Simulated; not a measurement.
## Structural relaxation of random alloy of the monolayer 2H MoS2-WS2 line, x = 0.12 (75 atoms)

Aim: bring random alloy of the monolayer 2H MoS2-WS2 line, x = 0.12 (75 atoms) to a nearby minimum of the energy and see what moves.

Method: Kohn-Sham DFT, PBE, PAW (set soft_2), plane waves.

## 1. Set-up

The cell holds 75 atoms: 22 Mo, 50 S and 3 W. Its edges and angles: a = 15.900 Å, b = 15.900 Å, c = 18.500 Å, α = 90.0°, β = 90.0°, γ = 120.0°. It derives from MoS2 (monolayer 2H MoS2-WS2) and WS2, repeated 5×5×1. Monolayer 2H MoS2-WS2: 75 atoms, 3 of 25 Mo sites given to W at random, cell and internal coordinates interpolated linearly between the end members (Vegard's rule); not relaxed, displaced by a Gaussian of 0.02 Å. Lattice constants are starting values near those of PBE. Vacuum lies along c.

What the set-up can't give: The host structure and its lattice constant were typed by rule, without a check against the phase diagram. Only the Γ point is sampled in the main run, in a cell whose shortest periodic width is 14 Å. No spin–orbit coupling is included, so levels derived from the heavy atoms are approximate.

## 2. Single point at the start

The forces at the start show how far the geometry lies from a minimum of this functional.

Input file input.yaml:

```yaml
crystal:
  lattice:
    - [15.9, 0.0, 0.0]
    - [-7.95, 13.7698, 0.0]
    - [0.0, 0.0, 18.5]
  atoms:
    - { symbol: Mo, position: [0.0016, 0.99911, 0.49943] }
    - { symbol: S, position: [0.13261, 0.06792, 0.58214] }
    - { symbol: S, position: [0.13498, 0.06556, 0.41572] }
    - { symbol: Mo, position: [0.00075, 0.20212, 0.49777] }
    - { symbol: S, position: [0.13265, 0.26611, 0.58585] }
    - { symbol: S, position: [0.13182, 0.26642, 0.41442] }
    - { symbol: W, position: [0.00048, 0.40085, 0.49881] }
    - { symbol: S, position: [0.13543, 0.46798, 0.58517] }
    - { symbol: S, position: [0.13397, 0.46567, 0.41524] }
    - { symbol: Mo, position: [0.99863, 0.59961, 0.50057] }
    - { symbol: S, position: [0.13218, 0.66609, 0.58389] }
    - { symbol: S, position: [0.13178, 0.66569, 0.41536] }
    - { symbol: Mo, position: [0.99876, 0.80034, 0.50179] }
    - { symbol: S, position: [0.13413, 0.86639, 0.58367] }
    - { symbol: S, position: [0.13362, 0.86912, 0.41543] }
    - { symbol: Mo, position: [0.19934, 0.00028, 0.50227] }
    - { symbol: S, position: [0.33393, 0.06756, 0.58495] }
    - { symbol: S, position: [0.33206, 0.06501, 0.41499] }
    - { symbol: Mo, position: [0.20016, 0.20085, 0.50091] }
    - { symbol: S, position: [0.33471, 0.26708, 0.58559] }
    - { symbol: S, position: [0.33329, 0.26849, 0.41593] }
    - { symbol: Mo, position: [0.19998, 0.40071, 0.49992] }
    - { symbol: S, position: [0.33586, 0.46887, 0.58699] }
    - { symbol: S, position: [0.33053, 0.46457, 0.41483] }
    - { symbol: Mo, position: [0.20084, 0.60127, 0.50034] }
    - { symbol: S, position: [0.33057, 0.66622, 0.58552] }
    - { symbol: S, position: [0.33418, 0.66777, 0.41513] }
    - { symbol: Mo, position: [0.19988, 0.80027, 0.50044] }
    - { symbol: S, position: [0.33367, 0.86684, 0.5839] }
    - { symbol: S, position: [0.3339, 0.86684, 0.41659] }
    - { symbol: Mo, position: [0.40164, 0.00027, 0.49959] }
    - { symbol: S, position: [0.53284, 0.06728, 0.58471] }
    - { symbol: S, position: [0.53293, 0.06673, 0.4147] }
    - { symbol: Mo, position: [0.40055, 0.19935, 0.50132] }
    - { symbol: S, position: [0.53427, 0.26753, 0.58344] }
    - { symbol: S, position: [0.53408, 0.26774, 0.41434] }
    - { symbol: Mo, position: [0.39969, 0.40005, 0.49852] }
    - { symbol: S, position: [0.53434, 0.4679, 0.5837] }
    - { symbol: S, position: [0.53282, 0.46476, 0.41533] }
    - { symbol: Mo, position: [0.39878, 0.60163, 0.50044] }
    - { symbol: S, position: [0.53274, 0.66554, 0.58601] }
    - { symbol: S, position: [0.53446, 0.66397, 0.41671] }
    - { symbol: Mo, position: [0.40229, 0.80049, 0.4987] }
    - { symbol: S, position: [0.53429, 0.8664, 0.58398] }
    - { symbol: S, position: [0.53219, 0.86747, 0.41623] }
    - { symbol: Mo, position: [0.59959, 0.00076, 0.49876] }
    - { symbol: S, position: [0.73438, 0.06673, 0.58443] }
    - { symbol: S, position: [0.73384, 0.06793, 0.41618] }
    - { symbol: Mo, position: [0.60077, 0.2002, 0.50008] }
    - { symbol: S, position: [0.73428, 0.267, 0.58537] }
    - { symbol: S, position: [0.73118, 0.26313, 0.41649] }
    - { symbol: W, position: [0.60307, 0.40064, 0.49989] }
    - { symbol: S, position: [0.73308, 0.46649, 0.58465] }
    - { symbol: S, position: [0.73155, 0.46592, 0.41429] }
    - { symbol: Mo, position: [0.6001, 0.59957, 0.50054] }
    - { symbol: S, position: [0.73383, 0.6681, 0.58486] }
    - { symbol: S, position: [0.73471, 0.66391, 0.41467] }
    - { symbol: Mo, position: [0.60297, 0.80367, 0.49973] }
    - { symbol: S, position: [0.73322, 0.86634, 0.58607] }
    - { symbol: S, position: [0.73347, 0.86765, 0.41503] }
    - { symbol: Mo, position: [0.79863, 0.00046, 0.50054] }
    - { symbol: S, position: [0.93488, 0.06651, 0.58396] }
    - { symbol: S, position: [0.93422, 0.06702, 0.41568] }
    - { symbol: Mo, position: [0.80075, 0.20169, 0.5004] }
    - { symbol: S, position: [0.93654, 0.26828, 0.58534] }
    - { symbol: S, position: [0.93172, 0.26754, 0.41583] }
    - { symbol: Mo, position: [0.80178, 0.40152, 0.49957] }
    - { symbol: S, position: [0.93396, 0.46585, 0.58674] }
    - { symbol: S, position: [0.93038, 0.46411, 0.41359] }
    - { symbol: Mo, position: [0.79807, 0.59837, 0.50211] }
    - { symbol: S, position: [0.93195, 0.66472, 0.58583] }
    - { symbol: S, position: [0.9317, 0.66487, 0.41632] }
    - { symbol: W, position: [0.80047, 0.79937, 0.50152] }
    - { symbol: S, position: [0.93467, 0.86902, 0.58517] }
    - { symbol: S, position: [0.93537, 0.86683, 0.41405] }
kpoints:
  mp_grid: { grid: [1, 1, 1] }
hamiltonian:
  xc: pbe
scf:
  occupations: { method: fermi_dirac, width: 0.025 }
output:
  forces: true
```

The run is started by

```sh
dft run input.yaml --threads 6 --pin off --max-ram 76800MiB --backend cuda --events-out ev --progress --plain --runs-dir out
```

Numbers of over 12 decimals in the logs are rounded to 6 here.

What it wrote:

```text
Engine: dft, x86_64-unknown-linux-gnu
Pseudopotentials: kind: paw
Pseudopotential: Mo, paw, valence charge 14, recommended cutoff 420 eV (normal), Mo.paw
Pseudopotential: S, paw, valence charge 6, recommended cutoff 420 eV (normal), S.paw
Pseudopotential: W, paw, valence charge 14, recommended cutoff 420 eV (normal), W.paw
[... 5 lines on functional and potentials left out ...]
device memory: the entry about to start is reckoned to put 6.8 GiB on a device that reports 75.5 GiB free
GPU FFT provider: cuFFT
GPU libraries: cuBLAS 13.8.2, cuFFT 12.4.0, cuSOLVER 12.3.4
Crystal: 75 atoms, lattice volume = 4050.387 Å³
Basis set: ecut = 420 eV, 79165 PW (Γ), exchange–correlation on 216×216×250 points (8 copies of the dense FFT grid, shifted against one another)
Bands: 400, of which v1, the nominal top of the filled ones, is band 325 counted from 1 (324 counted from 0)
Symmetry: 1 space group operations
Space group: P1 (ITA 1), of the structure as read, at distance tolerance 1.6e-4 Å
k-points: 1
[... 7 lines on functional and potentials left out ...]
Initial density: superposition of atomic densities (neutral atoms: chi_scale 0, normalization atom), corrected by the library's trained network
Initial wavefunctions: pseudopotential atomic-orbital guess
GPU buffer pool allocated for 1458000 grid points (all kernels)
GPU transforms: local potential and band sums: pruned to the plane-wave sphere, on 108×108×125
Functional: x = pbe(κ = 0.804, μ = 0.219515), c = pbe(β = 0.066725)
SCF iter   1: F=—  HF=-185355.437005 eV  |F-HF|=—  |Δ(HF+E_count)|=         —  Δρ=3.20e-3  dr2=2.62e-1  ethr=1.77e-3  ⟨swp⟩=8.0  Hψ=1769  notcnv=0  defer=6
preconditioner: auto → Resta (q_TF=auto, 2.011 Å⁻¹)  ε∞=3.6  [insulator: Δε(μ)=1.939 eV  Ē_g=7.695 eV  σ=0.025 eV  W_gap=1.00  n_scr=538 (ndim 8)  ℏωp=12.4 eV  f_vac=0.638  D(μ)=0.00/eV (n_scr^D=0)  ε∞_Penn≈3.6  vacuum switching on, ρ_ref=4.3e-3 e/Å³]
SCF iter   2: F=—  HF=-185355.563080 eV  |F-HF|=—  |Δ(HF+E_count)|=   1.26e-1  Δρ=1.93e-3  dr2=1.70e-1  ethr=4.04e-5  ⟨swp⟩=3.0  Hψ=786  notcnv=0  defer=51
SCF iter   3: F=—  HF=-185355.596596 eV  |F-HF|=—  |Δ(HF+E_count)|=   3.35e-2  Δρ=1.28e-3  dr2=7.24e-2  ethr=2.62e-5  ⟨swp⟩=4.0  Hψ=552  notcnv=0  defer=32
automatic band count: iteration 3 solves 381 bands in place of 400: the levels show a gap, and the empty bands left out lie too high to hold charge; the band table lists the bands solved (type scf.n_extra_bands for more)
SCF iter   4: F=—  HF=-185355.621277 eV  |F-HF|=—  |Δ(HF+E_count)|=   2.47e-2  Δρ=7.43e-4  dr2=3.85e-2  ethr=1.11e-5  ⟨swp⟩=3.0  Hψ=536  notcnv=0  defer=32
SCF iter   5: F=—  HF=-185355.623953 eV  |F-HF|=—  |Δ(HF+E_count)|=   2.68e-3  Δρ=1.44e-4  dr2=9.52e-4  ethr=5.92e-6  ⟨swp⟩=2.0  Hψ=487  notcnv=0  defer=32
SCF iter   6: F=—  HF=-185355.623088 eV  |F-HF|=—  |Δ(HF+E_count)|=   8.65e-4  Δρ=6.61e-5  dr2=4.10e-4  ethr=1.46e-7  ⟨swp⟩=2.0  Hψ=574  notcnv=0  defer=32
SCF iter   7: F=—  HF=-185355.623068 eV  |F-HF|=—  |Δ(HF+E_count)|=   2.01e-5  Δρ=2.92e-5  dr2=1.02e-4  ethr=6.31e-8  ⟨swp⟩=2.0  Hψ=524  notcnv=0  defer=32
SCF iter   8: F=—  HF=-185355.624268 eV  |F-HF|=—  |Δ(HF+E_count)|=   1.20e-3  Δρ=2.51e-5  dr2=7.70e-5  ethr=1.57e-8  ⟨swp⟩=2.0  Hψ=556  notcnv=0  defer=32
SCF iter   9: F=—  HF=-185355.624808 eV  |F-HF|=—  |Δ(HF+E_count)|=   5.40e-4  Δρ=1.10e-5  dr2=6.59e-6  ethr=1.18e-8  ⟨swp⟩=2.0  Hψ=484  notcnv=0  defer=32
SCF iter  10: F=—  HF=-185355.624809 eV  |F-HF|=—  |Δ(HF+E_count)|=   8.01e-8  Δρ=4.86e-6  dr2=1.05e-6  ethr=1.01e-9  ⟨swp⟩=3.0  Hψ=545  notcnv=0  defer=32
SCF iter  11: F=—  HF=-185355.624810 eV  |F-HF|=—  |Δ(HF+E_count)|=   1.11e-6  Δρ=2.53e-6  dr2=6.21e-7  ethr=1.61e-10  ⟨swp⟩=2.0  Hψ=574  notcnv=0  defer=32
SCF iter  12: F=—  HF=-185355.624810 eV  |F-HF|=—  |Δ(HF+E_count)|=   1.45e-7  Δρ=1.44e-6  dr2=1.99e-7  ethr=9.56e-11  ⟨swp⟩=2.0  Hψ=512  notcnv=0  defer=32
SCF iter  13: F=-185355.624810 eV  HF=-185355.624810 eV  |F-HF|=2.15e-7  |Δ(HF+E_count)|=  3.49e-10  Δρ=8.58e-7  dr2=4.00e-8  ethr=1.54e-11  ⟨swp⟩=4.0  Hψ=1176  notcnv=0
SCF 1 converged in 13 iterations: F = -185355.624810 eV  dr2 = 4.00e-8
  greatest PAW one-centre occupation: 1.000 electrons in one spin orbital (limit 2), on the W atom at site 72 (counted from 0), in its partial waves of l = 0
SCF converged after 13 iterations
Free energy (F): -185355.624810 eV
Harris-Foulkes:  -185355.624810 eV  (|F-HF|=2.15e-7)
Internal energy: -185355.624810 eV  (E = F + TS)
E sigma→0 (E₀):  -185355.624810 eV
Fermi energy:    0.401897 eV
--- Per-component energies (eV) ---
  E_band       = -11043.556268
  E_kinetic    = 16404.318082
  E_local      = -357464.233127  (includes V_loc(G=0)·N_el)
  E_nonlocal   = 4551.457102
  E_hartree    = 169690.580121
  E_xc         = -9702.230868
  E_vxc        = -10139.260865  (∫ρ·V_xc dr)
  E_paw        = -126121.585938  (= ΣΔE_a)
  E_vpaw       = -3776.994696  (= ΣTr[D̂ρ^β])
  E_aug_tail   = 0.000782  (compensation charges beyond the density's cutoff)
  E_ewald      = 117286.069035
  E_smearing   = -0.000000  (= −TS)
  E_closure    = -0.000000  (closes the sum)
  Σ components = -185355.624810   (vs F -185355.624810, Δ=0.00e0)
--- Forces (eV/Å), atoms counted from 1 ---
  atom   1  Mo    -0.73861485     0.30480349    -0.34825207
  atom   2  S      0.12457189    -0.04641945     1.00209206
  atom   3  S     -0.15180655     0.32380293    -0.00763937
  atom   4  Mo     0.19741736    -0.50602073     1.04825833
  atom   5  S     -0.08133312     0.20309119    -0.44873261
  atom   6  S      0.35836864     0.18056325     0.11111721
  atom   7  W     -0.04077126     0.13057444     0.70884182
  atom   8  S     -0.30069112    -0.10698903    -0.24958144
  atom   9  S     -0.19105850     0.33825159    -0.06144203
  atom  10  Mo     0.29050226    -0.40737382    -0.24292644
  atom  11  S      0.03511973     0.12784058     0.19016631
  atom  12  S      0.00237149     0.18192147     0.14676660
  atom  13  Mo     0.53413836    -0.38359182    -0.74072291
  atom  14  S     -0.21805397    -0.04050474     0.61917616
[...]
atom  74  S     -0.08022303    -0.25947589     0.22065621
  atom  75  S     -0.33729987    -0.25248699     0.44073923
  max |Σ_I F_I| component: 6.25e-6 eV/Å
```

It took 4.9 s on 1 × NVIDIA H100 80GB HBM3 with 6 threads of AMD EPYC 7R13 (Zen 3), shared host; peak memory 1.7 GiB.

The column dr2 measures how far the density is from self-consistency, as an energy; F and HF (Harris–Foulkes) agree once it is small.

That memory is the host's; the program planned up to 6.8 GiB on the GPU.

Numbers from this run:

| Quantity | Value |
| --- | --- |
| free energy | -185355.6248 eV |
| free energy per atom | -2471.4083 eV/atom |
| SCF cycles | 13 |
| r.m.s. force component | 0.3806 eV/Å |
| longest force | 1.484 eV/Å |
| Fermi energy | 0.4019 eV |

The r.m.s. force component of 0.38 eV/Å sets the starting point.

Length of the force by element:

```
element  coordination  atoms  mean length of the force (eV/Å)  spread  least  most
     Mo           all     22                            0.851   0.293  0.291  1.48
      S           all     50                            0.447   0.189  0.167  1.01
      W           all      3                            0.982   0.191  0.722  1.18
```

## 3. Relaxation

With the cell held, the atoms are moved downhill towards a nearby minimum.

input.yaml: that of step 2 with these lines changed.

```diff
@@ -15 +15,4 @@
   forces: true
+relax:
+  f_tol: 0.04
+  max_steps: 150
```

What it wrote:

```text
[...]
GPU FFT provider: cuFFT
GPU libraries: cuBLAS 13.8.2, cuFFT 12.4.0, cuSOLVER 12.3.4
Crystal: 75 atoms, lattice volume = 4050.387 Å³
Basis set: ecut = 420 eV, 79165 PW (Γ), exchange–correlation on 216×216×250 points (8 copies of the dense FFT grid, shifted against one another)
Bands: 400, of which v1, the nominal top of the filled ones, is band 325 counted from 1 (324 counted from 0)
Symmetry: 1 space group operations
[...]
k-points: 1
[...]
GPU buffer pool allocated for 1458000 grid points (all kernels)
[...]
SCF iter   1: F=—  HF=-185355.437003 eV  |F-HF|=—  |Δ(HF+E_count)|=         —  Δρ=3.20e-3  dr2=2.62e-1  ethr=1.77e-3  ⟨swp⟩=8.0  Hψ=1769  notcnv=0  defer=6
[...]
SCF iter   9: F=-185355.624807 eV  HF=-185355.624808 eV  |F-HF|=1.23e-6  |Δ(HF+E_count)|=   9.30e-6  Δρ=1.11e-5  dr2=6.33e-6  ethr=6.15e-9  ⟨swp⟩=3.0  Hψ=1242  notcnv=0
SCF 1 converged in 9 iterations: F = -185355.624807 eV  dr2 = 6.33e-6
[...]
relax step   1: F+E_penalty+E_count = -185355.62480697 eV  Δ(F+E_penalty+E_count) = +0.000e0 eV  max|allowed force component| = 1.441e0 eV/Å  Δτ_max = 0.0000 Å  (9 SCF iters, dr2 threshold 4.00e-5 eV, accepted)
[...]
relax step   2: F+E_penalty+E_count = -185355.97141265 eV  Δ(F+E_penalty+E_count) = -3.466e-1 eV  max|allowed force component| = 7.315e-1 eV/Å  Δτ_max = 0.1159 Å  (8 SCF iters, dr2 threshold 1.00e-4 eV, accepted)
[...]
relax step   3: F+E_penalty+E_count = -185356.27966330 eV  Δ(F+E_penalty+E_count) = -3.083e-1 eV  max|allowed force component| = 1.618e-2 eV/Å  Δτ_max = 0.0578 Å  (7 SCF iters, dr2 threshold 3.34e-5 eV, accepted)
[...]
relax step   4: F+E_penalty+E_count = -185356.27968417 eV  Δ(F+E_penalty+E_count) = -2.087e-5 eV  max|allowed force component| = 1.615e-2 eV/Å  Δτ_max = 0.0000 Å  (6 SCF iters, accepted)
SCF converged after 6 iterations
Free energy (F): -185356.279684 eV
[...]
Internal energy: -185356.279684 eV  (E = F + TS)
E sigma→0 (E₀):  -185356.279684 eV
Fermi energy:    0.422990 eV
[...]
--- Forces (eV/Å), atoms counted from 1 ---
  atom   1  Mo    -0.00827331     0.00441108     0.00187654
  atom   2  S      0.00081749     0.00391547    -0.00263556
  atom   3  S      0.00463468    -0.00520198     0.00703968
  atom   4  Mo     0.00505314     0.00807031     0.00319168
  atom   5  S     -0.01078235     0.00158127     0.00492971
  atom   6  S     -0.00393642     0.00328168    -0.00346807
  atom   7  W     -0.00782007    -0.00155426     0.00191239
  atom   8  S      0.00166497    -0.00016754    -0.00094059
  atom   9  S      0.00144686     0.00338398     0.00275645
  atom  10  Mo     0.00202933    -0.00420290     0.00149789
  atom  11  S     -0.00420212    -0.01041041     0.00491443
  atom  12  S     -0.00157875    -0.01003728     0.00052484
  atom  13  Mo     0.00115303    -0.00995391    -0.00114177
  atom  14  S     -0.00162549    -0.00288585    -0.00022541
[...]
atom  74  S     -0.00008693    -0.00044876    -0.00024592
  atom  75  S     -0.00095220     0.00139566    -0.00107035
  max |Σ_I F_I| component: 1.28e-5 eV/Å
--- Relaxed structure (4 steps of the walk, 4 accepted, 0 SCFs on fresh bases) ---
  F+E_penalty+E_count = -185356.27968417 eV   max|allowed force component| = 1.615e-2 eV/Å
  atoms:
    - { symbol: Mo, position: [0.000190773, 1.000434, 0.500011] }
    - { symbol: S, position: [0.133323, 0.066611, 0.584652] }
    - { symbol: S, position: [0.133385, 0.066717, 0.415386] }
    - { symbol: Mo, position: [0.000453846, 0.200150, 0.500126] }
[...]
- { symbol: S, position: [0.933521, 0.866821, 0.415360] }
```

The job ended after 12 s (1 × NVIDIA H100 80GB HBM3 with 6 threads; peak memory 1.8 GiB).

That memory is the host's; the program planned up to 6.8 GiB on the GPU.

Step by step:

```
step  energy less that of the first step (eV)  largest force component (eV/Å)
   1                                   0.0000                          1.4410
   2                                  -0.3466                          0.7315
   3                                  -0.6549                          0.0162
   4                                  -0.6549                          0.0162
```

The atoms that moved most (Å):

| atom | dx | dy | dz | length |
| --- | --- | --- | --- | --- |
| S57 | -0.041 | 0.046 | 0.013 | 0.063 |
| S42 | -0.042 | 0.036 | -0.024 | 0.060 |
| Mo58 | -0.020 | -0.054 | 0.007 | 0.058 |
| S69 | 0.028 | 0.034 | 0.036 | 0.057 |
| S23 | -0.022 | -0.031 | -0.042 | 0.057 |
| S2 | 0.022 | -0.018 | 0.046 | 0.054 |
| Mo70 | 0.024 | 0.029 | -0.038 | 0.053 |
| Mo4 | 0.011 | -0.027 | 0.044 | 0.053 |

The relaxation changed the energy by -8.73 meV/atom, and atoms moved by 0.033 Å r.m.s., 0.063 Å at most.

## 4. Distances and neighbours after relaxation

Bonds before and after, by the cutoffs listed below:

```
pair  bonds before  bonds after  mean before (Å)  mean after (Å)  spread before (Å)  spread after (Å)
S-Mo           132          132            2.414           2.413              0.025             0.002
 S-W            18           18            2.419           2.412              0.027             0.001
```

Normalised to the volume that the atoms fill. g(r), total and by pair (bins of 0.2 Å):

| r (Å) | total | S-S | S-Mo | S-W | Mo-Mo | Mo-W | W-W |
| --- | --- | --- | --- | --- | --- | --- | --- |
| 2.40 | 4.06 | 0.00 | 9.15 | 9.15 | 0.00 | 0.00 | 0.00 |
| 2.60 | 0.00 | 0.00 | 0.00 | 0.00 | 0.00 | 0.00 | 0.00 |
| 2.80 | 0.00 | 0.00 | 0.00 | 0.00 | 0.00 | 0.00 | 0.00 |
| 3.00 | 0.00 | 0.00 | 0.00 | 0.00 | 0.00 | 0.00 | 0.00 |
| 3.20 | 3.96 | 6.25 | 0.00 | 0.00 | 10.45 | 12.10 | 0.00 |
| 3.40 | 0.00 | 0.00 | 0.00 | 0.00 | 0.00 | 0.00 | 0.00 |
| 3.60 | 0.00 | 0.00 | 0.00 | 0.00 | 0.00 | 0.00 | 0.00 |
| 3.80 | 0.00 | 0.00 | 0.00 | 0.00 | 0.00 | 0.00 | 0.00 |
| 4.00 | 1.51 | 0.00 | 3.40 | 3.40 | 0.00 | 0.00 | 0.00 |
| 4.20 | 0.00 | 0.00 | 0.00 | 0.00 | 0.00 | 0.00 | 0.00 |
| 4.40 | 1.19 | 2.68 | 0.00 | 0.00 | 0.00 | 0.00 | 0.00 |
| 4.60 | 0.00 | 0.00 | 0.00 | 0.00 | 0.00 | 0.00 | 0.00 |
| 4.80 | 0.00 | 0.00 | 0.00 | 0.00 | 0.00 | 0.00 | 0.00 |
| 5.00 | 0.33 | 0.00 | 0.79 | 0.35 | 0.00 | 0.00 | 0.00 |
| 5.20 | 1.50 | 0.00 | 3.31 | 3.75 | 0.00 | 0.00 | 0.00 |
| 5.40 | 0.02 | 0.01 | 0.00 | 0.00 | 0.18 | 0.00 | 0.00 |
| 5.60 | 1.15 | 1.75 | 0.00 | 0.00 | 3.33 | 3.56 | 3.26 |
| 5.80 | 0.00 | 0.00 | 0.00 | 0.00 | 0.00 | 0.00 | 0.00 |
| 6.00 | 0.00 | 0.00 | 0.00 | 0.00 | 0.00 | 0.00 | 0.00 |
| 6.20 | 0.00 | 0.00 | 0.00 | 0.00 | 0.00 | 0.00 | 0.00 |
| 6.40 | 1.48 | 2.67 | 0.00 | 0.00 | 2.64 | 2.67 | 2.44 |
| 6.60 | 0.00 | 0.00 | 0.00 | 0.00 | 0.00 | 0.00 | 0.00 |
| 6.80 | 1.03 | 0.00 | 2.31 | 2.31 | 0.00 | 0.00 | 0.00 |
| 7.00 | 0.47 | 1.06 | 0.00 | 0.00 | 0.00 | 0.00 | 0.00 |
| 7.20 | 0.00 | 0.01 | 0.00 | 0.00 | 0.00 | 0.00 | 0.00 |
| 7.40 | 0.00 | 0.00 | 0.00 | 0.00 | 0.00 | 0.00 | 0.00 |
| 7.60 | 0.42 | 0.00 | 0.95 | 0.95 | 0.00 | 0.00 | 0.00 |
| 7.80 | 0.00 | 0.00 | 0.00 | 0.00 | 0.00 | 0.00 | 0.00 |

Bonds by pair of elements; cutoffs follow the first minimum of g(r), held within bounds set by covalent radii, and pairs that aren't listed don't count as bonded:

| pair A-B | cutoff (Å) | bonds | mean length (Å) | spread (Å) | shortest (Å) | B about A | A about B |
| --- | --- | --- | --- | --- | --- | --- | --- |
| S-Mo | 3.03 | 132 | 2.41 | 0.002 | 2.41 | 2.64 | 6 |
| S-W | 3.12 | 18 | 2.41 | 0.001 | 2.41 | 0.36 | 6 |

How many atoms have how many bonded neighbours:

```
element  mean   3   6
     Mo     6   0  22
      S     3  50   0
      W     6   0   3
```

Bond angles, per cent of each kind in bins of 5°:

```
angle (°)  S-Mo-S  Mo-S-Mo  S-W-S  Mo-S-W
    80–85    60.0    100.0   60.0   100.0
    85–90     0.0      0.0    0.0     0.0
    90–95     0.0      0.0    0.0     0.0
   95–100     0.0      0.0    0.0     0.0
  100–105     0.0      0.0    0.0     0.0
  105–110     0.0      0.0    0.0     0.0
  110–115     0.0      0.0    0.0     0.0
  115–120     0.0      0.0    0.0     0.0
  120–125     0.0      0.0    0.0     0.0
  125–130     0.0      0.0    0.0     0.0
  130–135     0.3      0.0    0.0     0.0
  135–140    39.7      0.0   40.0     0.0
```

Bond angles (no mean is given where the spread exceeds 20°):

| angle | count | mean (°) | spread (°) |
| --- | --- | --- | --- |
| S-Mo-S | 330 | - | - |
| Mo-S-Mo | 114 | 82.4 | 0.1 |
| S-W-S | 45 | - | - |
| Mo-S-W | 36 | 82.5 | 0 |

By these cutoffs all Mo atoms have 6, all S atoms have 3 and all W atoms have 6 bonded neighbours.

(Continued in part 2 of 3.)

[Logs are printed without paths, hosts, clocks, repeated set-up lines and the standing remarks that a program may print on its own settings, such as how far it seeks lower states.]

[Hosts, paths, dates, database ids (printed as entryN), source tags and the programs' standing remarks are cut or masked in the printed files.]
